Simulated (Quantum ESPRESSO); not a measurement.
# 2H-WSSe, 1 layer: a series in biaxial strain, part 6 of 8

Wanted: a table for 2H-WSSe, 1 layer against biaxial strain, and what can be fitted to it.

Quantum ESPRESSO 7.5; plane-wave DFT, PBE, GBRV ultrasoft pseudopotentials.

So far. Step 6 (Bands along a path, -4 %): Along this path the valence top lies at K and the conduction bottom between K and Γ. Step 8 (Band structure, -4 %): Along this path the valence top lies at K and the conduction bottom between K and Γ.

## 9. Relaxation with pw.x, -3 %

Level of this step: plane-wave DFT, PBE, GBRV ultrasoft pseudopotentials (Quantum ESPRESSO 7.5).

m1.relax.in reads:

```
&control
  prefix = 'm1.relax'
  outdir = './out'
  pseudo_dir = './pseudo'
  nstep = 40
  forc_conv_thr = 0.0003
  calculation = 'relax'
  tstress = .true.
/
&system
  ibrav = 0
  nat = 3
  ntyp = 3
  ecutwfc = 50
  ecutrho = 250
  occupations = 'smearing'
  smearing = 'fd'
  degauss = 0.002
/
&electrons
  conv_thr = 1e-09
  mixing_beta = 0.4
  electron_maxstep = 120
  mixing_mode = 'plain'
/
&ions
/
ATOMIC_SPECIES
  Se  78.9710  se_pbe_v1.uspp.F.UPF
  W   183.8400  w_pbe_v1.2.uspp.F.UPF
  S   32.0600  s_pbe_v1.4.uspp.F.UPF
CELL_PARAMETERS angstrom
  3.15340125125000 0.00000000000000 0.00000000000000
  -1.57670062611000 2.73092559176000 0.00000000000000
  0.00000000000000 0.00000000000000 18.60481280800000
ATOMIC_POSITIONS crystal
  Se  0.333333333300 0.666666666700 0.412920566000
  W   0.000000000000 0.000000000000 0.505096584000
  S   0.333333333300 0.666666666700 0.587804651600
K_POINTS automatic
  12 12 1 0 0 0
```

Run with:

```bash
$ OMP_NUM_THREADS=1 mpirun -n 4 pw.x -nk 4 -in m1.relax.in > m1.relax.out
```

The program printed:

```text
[banner, memory and clock lines left out]
Program PWSCF v.7.5 starts
[...]
Message from routine setup:
[...]
number of electrons       =        26.00
     number of Kohn-Sham states=           17
     kinetic-energy cutoff     =      50.0000  Ry
     charge density cutoff     =     250.0000  Ry
[...]
number of k points=    19  Fermi-Dirac smearing, width (Ry)=  0.0020
[...]
Dense  grid:    71835 G-vectors     FFT dimensions: (  30,  30, 180)
[...]
negative rho (up, down):  6.193E-02 0.000E+00
     Starting wfcs are   21 randomized atomic wfcs
[...]
negative rho (up, down):  6.337E-02 0.000E+00
[...]
estimated scf accuracy    <       0.11408094 Ry
[...]
negative rho (up, down):  6.377E-02 0.000E+00
[...]
estimated scf accuracy    <       0.16638685 Ry
[...]
negative rho (up, down):  6.492E-02 0.000E+00
[...]
estimated scf accuracy    <       0.03206647 Ry
[...]
negative rho (up, down):  6.539E-02 0.000E+00
[...]
estimated scf accuracy    <       0.00250391 Ry
[...]
negative rho (up, down):  6.601E-02 0.000E+00
[...]
estimated scf accuracy    <       0.00087956 Ry
[...]
negative rho (up, down):  6.606E-02 0.000E+00
[...]
estimated scf accuracy    <       0.00002075 Ry
[...]
negative rho (up, down):  6.599E-02 0.000E+00
[...]
estimated scf accuracy    <       0.00000517 Ry
[...]
negative rho (up, down):  6.598E-02 0.000E+00
[...]
estimated scf accuracy    <       0.00000271 Ry
[...]
negative rho (up, down):  6.596E-02 0.000E+00
[...]
estimated scf accuracy    <       0.00000011 Ry
[...]
negative rho (up, down):  6.596E-02 0.000E+00
[...]
estimated scf accuracy    <          6.8E-09 Ry
[...]
negative rho (up, down):  6.595E-02 0.000E+00
[...]
estimated scf accuracy    <          1.1E-09 Ry
[...]
negative rho (up, down):  6.595E-02 0.000E+00
[...]
the Fermi energy is     1.4527 ev
!    total energy              =    -226.98426166 Ry
     estimated scf accuracy    <          7.8E-11 Ry
     smearing contrib. (-TS)   =      -0.00000000 Ry
     internal energy E=F+TS    =    -226.98426166 Ry
[...]
one-electron contribution =    -994.10661983 Ry
     hartree contribution      =     497.85954504 Ry
     xc contribution           =     -79.59535106 Ry
     ewald contribution        =     348.85816419 Ry
     convergence has been achieved in  12 iterations
     negative rho (up, down):  6.595E-02 0.000E+00
[...]
Total force =     0.039478     Total SCF correction =     0.000035
[...]
negative rho (up, down):  6.595E-02 0.000E+00
[...]
negative rho (up, down):  6.598E-02 0.000E+00
[...]
negative rho (up, down):  6.596E-02 0.000E+00
[...]
estimated scf accuracy    <       0.00011967 Ry
[...]
negative rho (up, down):  6.597E-02 0.000E+00
[...]
estimated scf accuracy    <       0.00021596 Ry
[...]
negative rho (up, down):  6.597E-02 0.000E+00
[...]
estimated scf accuracy    <       0.00001804 Ry
[...]
negative rho (up, down):  6.596E-02 0.000E+00
[...]
estimated scf accuracy    <       0.00001400 Ry
[...]
negative rho (up, down):  6.596E-02 0.000E+00
[...]
estimated scf accuracy    <       0.00000041 Ry
[...]
negative rho (up, down):  6.596E-02 0.000E+00
[...]
estimated scf accuracy    <       0.00000016 Ry
[...]
negative rho (up, down):  6.596E-02 0.000E+00
[...]
estimated scf accuracy    <       0.00000001 Ry
[...]
negative rho (up, down):  6.596E-02 0.000E+00
[...]
the Fermi energy is     1.4082 ev
!    total energy              =    -226.98549691 Ry
     estimated scf accuracy    <          8.6E-10 Ry
     smearing contrib. (-TS)   =      -0.00000000 Ry
     internal energy E=F+TS    =    -226.98549691 Ry
[...]
one-electron contribution =    -990.19700393 Ry
     hartree contribution      =     495.91478477 Ry
     xc contribution           =     -79.56928419 Ry
     ewald contribution        =     346.86600644 Ry
     convergence has been achieved in   8 iterations
     negative rho (up, down):  6.596E-02 0.000E+00
[...]
Total force =     0.023230     Total SCF correction =     0.000146
[...]
negative rho (up, down):  6.596E-02 0.000E+00
[...]
negative rho (up, down):  6.599E-02 0.000E+00
[...]
negative rho (up, down):  6.597E-02 0.000E+00
[...]
estimated scf accuracy    <       0.00014256 Ry
[...]
negative rho (up, down):  6.597E-02 0.000E+00
[...]
estimated scf accuracy    <       0.00025337 Ry
[...]
negative rho (up, down):  6.597E-02 0.000E+00
[...]
estimated scf accuracy    <       0.00001727 Ry
[...]
negative rho (up, down):  6.597E-02 0.000E+00
[...]
estimated scf accuracy    <       0.00002100 Ry
[...]
negative rho (up, down):  6.597E-02 0.000E+00
[...]
estimated scf accuracy    <       0.00000061 Ry
[...]
negative rho (up, down):  6.597E-02 0.000E+00
[...]
estimated scf accuracy    <       0.00000021 Ry
[...]
negative rho (up, down):  6.597E-02 0.000E+00
[...]
estimated scf accuracy    <       0.00000001 Ry
[...]
negative rho (up, down):  6.597E-02 0.000E+00
[...]
estimated scf accuracy    <          1.7E-09 Ry
[...]
negative rho (up, down):  6.597E-02 0.000E+00
[...]
the Fermi energy is     1.3587 ev
!    total energy              =    -226.98612940 Ry
     estimated scf accuracy    <          9.5E-11 Ry
     smearing contrib. (-TS)   =      -0.00000000 Ry
     internal energy E=F+TS    =    -226.98612940 Ry
[...]
one-electron contribution =    -985.92590478 Ry
     hartree contribution      =     493.79024125 Ry
     xc contribution           =     -79.54125228 Ry
     ewald contribution        =     344.69078641 Ry
     convergence has been achieved in   9 iterations
     negative rho (up, down):  6.597E-02 0.000E+00
[...]
Total force =     0.006197     Total SCF correction =     0.000052
[...]
negative rho (up, down):  6.597E-02 0.000E+00
[...]
negative rho (up, down):  6.598E-02 0.000E+00
[...]
negative rho (up, down):  6.597E-02 0.000E+00
[...]
estimated scf accuracy    <       0.00001918 Ry
[...]
negative rho (up, down):  6.598E-02 0.000E+00
[...]
estimated scf accuracy    <       0.00003554 Ry
[...]
negative rho (up, down):  6.598E-02 0.000E+00
[...]
estimated scf accuracy    <       0.00000244 Ry
[...]
negative rho (up, down):  6.598E-02 0.000E+00
[...]
estimated scf accuracy    <       0.00000261 Ry
[...]
negative rho (up, down):  6.598E-02 0.000E+00
[...]
estimated scf accuracy    <       0.00000008 Ry
[...]
negative rho (up, down):  6.597E-02 0.000E+00
[...]
estimated scf accuracy    <       0.00000003 Ry
[...]
negative rho (up, down):  6.597E-02 0.000E+00
[...]
estimated scf accuracy    <          1.9E-09 Ry
[...]
negative rho (up, down):  6.597E-02 0.000E+00
[...]
estimated scf accuracy    <          1.3E-10 Ry
[...]
negative rho (up, down):  6.597E-02 0.000E+00
[...]
the Fermi energy is     1.3403 ev
!    total energy              =    -226.98617933 Ry
     estimated scf accuracy    <          1.7E-11 Ry
     smearing contrib. (-TS)   =      -0.00000000 Ry
     internal energy E=F+TS    =    -226.98617933 Ry
[...]
one-electron contribution =    -984.37262280 Ry
     hartree contribution      =     493.01739755 Ry
     xc contribution           =     -79.53117362 Ry
     ewald contribution        =     343.90021955 Ry
     convergence has been achieved in   9 iterations
     negative rho (up, down):  6.597E-02 0.000E+00
[...]
Total force =     0.000185     Total SCF correction =     0.000010
[...]
negative rho (up, down):  6.597E-02 0.000E+00
[...]
```

It took 79 s on 4 MPI ranks of Arm Neoverse V1, shared host; peak memory 0.82 GiB.

Step by step:

| step | energy less that of the first step (eV) | largest force (eV/Å) |
| --- | --- | --- |
| 1 | 0.0000 | 0.7263 |
| 2 | -0.0168 | 0.4301 |
| 3 | -0.0254 | 0.1151 |
| 4 | -0.0261 | 0.0037 |

The atoms that moved most (Å):

| atom | dx | dy | dz | length |
| --- | --- | --- | --- | --- |
| Se1 | 0.000 | 0.000 | -0.037 | 0.037 |
| S3 | 0.000 | 0.000 | 0.037 | 0.037 |

The relaxed structure:

```xyz
3
Lattice="3.1534 0.0000 0.0000 -1.5767 2.7309 0.0000 0.0000 0.0000 18.6048" Properties=species:S:1:pos:R:3
Se    0.0000    1.8206    7.6453
W     0.0000    0.0000    9.3977
S     0.0000    1.8206   10.9725
```

The relaxation lowers the energy by 9 meV an atom.

This step gave:

- free energy: -3088.3043 eV
- Fermi energy: 1.340 eV

## 10. Self-consistent run, -3 %

m1.scf.in reads:

```
&control
  prefix = 'm1.scf'
  outdir = './out'
  pseudo_dir = './pseudo'
  calculation = 'scf'
  tprnfor = .true.
  tefield = .true.
  dipfield = .true.
/
&system
  ibrav = 0
  nat = 3
  ntyp = 3
  ecutwfc = 40
  ecutrho = 200
  occupations = 'smearing'
  smearing = 'fd'
  degauss = 0.002
  edir = 3
  emaxpos = 0.97
  eopreg = 0.04
  eamp = 0.0
  nbnd = 17
/
&electrons
  conv_thr = 1e-09
  mixing_beta = 0.4
  electron_maxstep = 120
  mixing_mode = 'plain'
/
ATOMIC_SPECIES
  Se  78.9710  se_pbe_v1.uspp.F.UPF
  W   183.8400  w_pbe_v1.2.uspp.F.UPF
  S   32.0600  s_pbe_v1.4.uspp.F.UPF
CELL_PARAMETERS angstrom
  3.15340125125000 0.00000000000000 0.00000000000000
  -1.57670062611000 2.73092559176000 0.00000000000000
  0.00000000000000 0.00000000000000 18.60481280800000
ATOMIC_POSITIONS crystal
  Se  0.333333333300 0.666666666700 0.410930488100
  W   0.000000000000 0.000000000000 0.505122985500
  S   0.333333333300 0.666666666700 0.589768328100
K_POINTS automatic
  12 12 1 0 0 0
```

Run with:

```bash
$ OMP_NUM_THREADS=1 mpirun -n 4 pw.x -nk 4 -in m1.scf.in > m1.scf.out
```

The program printed:

```text
[banner, memory and clock lines left out]
Program PWSCF v.7.5 starts
[...]
number of electrons       =        26.00
     number of Kohn-Sham states=           17
     kinetic-energy cutoff     =      40.0000  Ry
     charge density cutoff     =     200.0000  Ry
[...]
number of k points=    74  Fermi-Dirac smearing, width (Ry)=  0.0020
[...]
Dense  grid:    51861 G-vectors     FFT dimensions: (  27,  27, 160)
[...]
negative rho (up, down):  6.436E-02 0.000E+00
[...]
Starting wfcs are   21 randomized atomic wfcs
[...]
negative rho (up, down):  6.530E-02 0.000E+00
[...]
estimated scf accuracy    <       0.12549738 Ry
[...]
negative rho (up, down):  6.549E-02 0.000E+00
[...]
estimated scf accuracy    <       0.47825338 Ry
[...]
negative rho (up, down):  6.634E-02 0.000E+00
[...]
estimated scf accuracy    <       0.04212693 Ry
[...]
negative rho (up, down):  6.675E-02 0.000E+00
[...]
estimated scf accuracy    <       0.00485365 Ry
[...]
negative rho (up, down):  6.737E-02 0.000E+00
[...]
estimated scf accuracy    <       0.00089175 Ry
[...]
negative rho (up, down):  6.744E-02 0.000E+00
[...]
estimated scf accuracy    <       0.00004238 Ry
[...]
negative rho (up, down):  6.739E-02 0.000E+00
[...]
estimated scf accuracy    <       0.00000481 Ry
[...]
negative rho (up, down):  6.739E-02 0.000E+00
[...]
estimated scf accuracy    <       0.00000415 Ry
[...]
negative rho (up, down):  6.737E-02 0.000E+00
[...]
estimated scf accuracy    <       0.00000020 Ry
[...]
negative rho (up, down):  6.736E-02 0.000E+00
[...]
estimated scf accuracy    <       0.00000004 Ry
[...]
negative rho (up, down):  6.736E-02 0.000E+00
[...]
Total length         33.7517 bohr
[...]
estimated scf accuracy    <          4.0E-09 Ry
[...]
negative rho (up, down):  6.736E-02 0.000E+00
[...]
Computed dipole along edir(3) :
        Dipole               -0.0684 Ry au,         -0.1738 Debye
        Dipole field         -0.0008 Ry au,
        Potential amp.        0.0536 Ry
        Total length         33.7517 bohr
[...]
the Fermi energy is     1.3441 ev
!    total energy              =    -226.98082110 Ry
     estimated scf accuracy    <          1.7E-10 Ry
     smearing contrib. (-TS)   =      -0.00000000 Ry
     internal energy E=F+TS    =    -226.98082110 Ry
[...]
one-electron contribution =    -984.34610283 Ry
     hartree contribution      =     492.99708727 Ry
     xc contribution           =     -79.53207936 Ry
     ewald contribution        =     343.90021951 Ry
     electric field correction =       0.00005431 Ry
     convergence has been achieved in  12 iterations
     negative rho (up, down):  6.736E-02 0.000E+00
[...]
Total force =     0.000494     Total SCF correction =     0.000059
[...]
```

Wall time 40 s (4 MPI ranks); peak memory 0.68 GiB.

This step gave:

```
free energy                          : -3088.2314 eV
Fermi energy                         : 1.344 eV
dipole along the normal              : -0.03618 e·Å
valence top, on the run's zero       : 0.4749 eV
conduction bottom, on the run's zero : 2.129 eV
gap by band count                    : 1.654 eV
```

## 11. SCF with pw.x, -3 %

Level of this step: plane-wave DFT, PBE, PseudoDojo fully relativistic norm-conserving pseudopotentials (Quantum ESPRESSO 7.5).

m1.soc.in reads:

```
&control
  prefix = 'm1.soc'
  outdir = './out'
  pseudo_dir = './pseudo'
  calculation = 'scf'
  tprnfor = .true.
/
&system
  ibrav = 0
  nat = 3
  ntyp = 3
  ecutwfc = 78
  ecutrho = 312
  occupations = 'smearing'
  smearing = 'fd'
  degauss = 0.002
  noncolin = .true.
  lspinorb = .true.
  nbnd = 42
/
&electrons
  conv_thr = 1e-07
  mixing_beta = 0.4
  electron_maxstep = 120
  mixing_mode = 'plain'
/
ATOMIC_SPECIES
  Se  78.9710  Se.dojo-fr-pbe-0.4-standard.upf
  W   183.8400  W.dojo-fr-pbe-0.4-standard.upf
  S   32.0600  S.dojo-fr-pbe-0.4-standard.upf
CELL_PARAMETERS angstrom
  3.15340125125000 0.00000000000000 0.00000000000000
  -1.57670062611000 2.73092559176000 0.00000000000000
  0.00000000000000 0.00000000000000 18.60481280800000
ATOMIC_POSITIONS crystal
  Se  0.333333333300 0.666666666700 0.410930488100
  W   0.000000000000 0.000000000000 0.505122985500
  S   0.333333333300 0.666666666700 0.589768328100
K_POINTS automatic
  6 6 1 0 0 0
```

Run with:

```bash
$ OMP_NUM_THREADS=1 mpirun -n 4 pw.x -nk 2 -in m1.soc.in > m1.soc.out
```

The program printed:

```text
[banner, memory and clock lines left out]
Program PWSCF v.7.5 starts
[...]
Message from routine setup:
[...]
number of electrons       =        36.00
     number of Kohn-Sham states=           42
     kinetic-energy cutoff     =      78.0000  Ry
     charge density cutoff     =     312.0000  Ry
[...]
number of k points=     7  Fermi-Dirac smearing, width (Ry)=  0.0020
[...]
Dense  grid:   100469 G-vectors     FFT dimensions: (  36,  36, 200)
[...]
negative rho (up, down):  2.509E-05 0.000E+00
     Starting wfcs are   46 randomized atomic wfcs
[...]
negative rho (up, down):  1.367E-05 0.000E+00
[...]
estimated scf accuracy    <       0.11386615 Ry
[...]
negative rho (up, down):  1.082E-05 0.000E+00
[...]
estimated scf accuracy    <       0.18275957 Ry
[...]
negative rho (up, down):  4.555E-06 0.000E+00
[...]
estimated scf accuracy    <       0.01946370 Ry
[...]
negative rho (up, down):  2.411E-06 0.000E+00
[...]
estimated scf accuracy    <       0.00290096 Ry
[...]
negative rho (up, down):  2.100E-07 0.000E+00
[...]
estimated scf accuracy    <       0.00063242 Ry
[...]
negative rho (up, down):  2.580E-08 0.000E+00
[...]
estimated scf accuracy    <       0.00015118 Ry
[...]
estimated scf accuracy    <       0.00000853 Ry
[...]
estimated scf accuracy    <       0.00000218 Ry
[...]
estimated scf accuracy    <       0.00000022 Ry
[...]
the Fermi energy is     1.7637 ev
!    total energy              =    -416.64068723 Ry
     estimated scf accuracy    <          3.7E-09 Ry
     smearing contrib. (-TS)   =      -0.00000000 Ry
     internal energy E=F+TS    =    -416.64068723 Ry
[...]
one-electron contribution =   -1912.72014922 Ry
     hartree contribution      =     954.10759369 Ry
     xc contribution           =     -88.13072235 Ry
     ewald contribution        =     630.10259066 Ry
     convergence has been achieved in  10 iterations
[...]
Total force =     0.002264     Total SCF correction =     0.000375
[...]
```

It took 56 s on 4 MPI ranks; peak memory 0.82 GiB.

Numbers from this step:

| Item | Value |
| --- | --- |
| free energy | -5668.6853 eV |
| Fermi energy | 1.764 eV |
| valence top, on the run's zero | 1.103 eV |
| conduction bottom, on the run's zero | 2.462 eV |
| gap by band count | 1.359 eV |

(Continued in part 7 of 8.)

[Logs are printed without paths, hosts, clocks, repeated set-up lines and the standing remarks that a program may print on its own settings, such as how far it seeks lower states.]

[Hosts, paths, dates, database ids (printed as entryN), source tags and the programs' standing remarks are cut or masked in the printed files.]

[Maps of the electrostatic potential energy from the unnamed code leave out the sawtooth potential of an applied field or a dipole correction, so their vacuum need not be flat; planar profiles and work functions include it.]
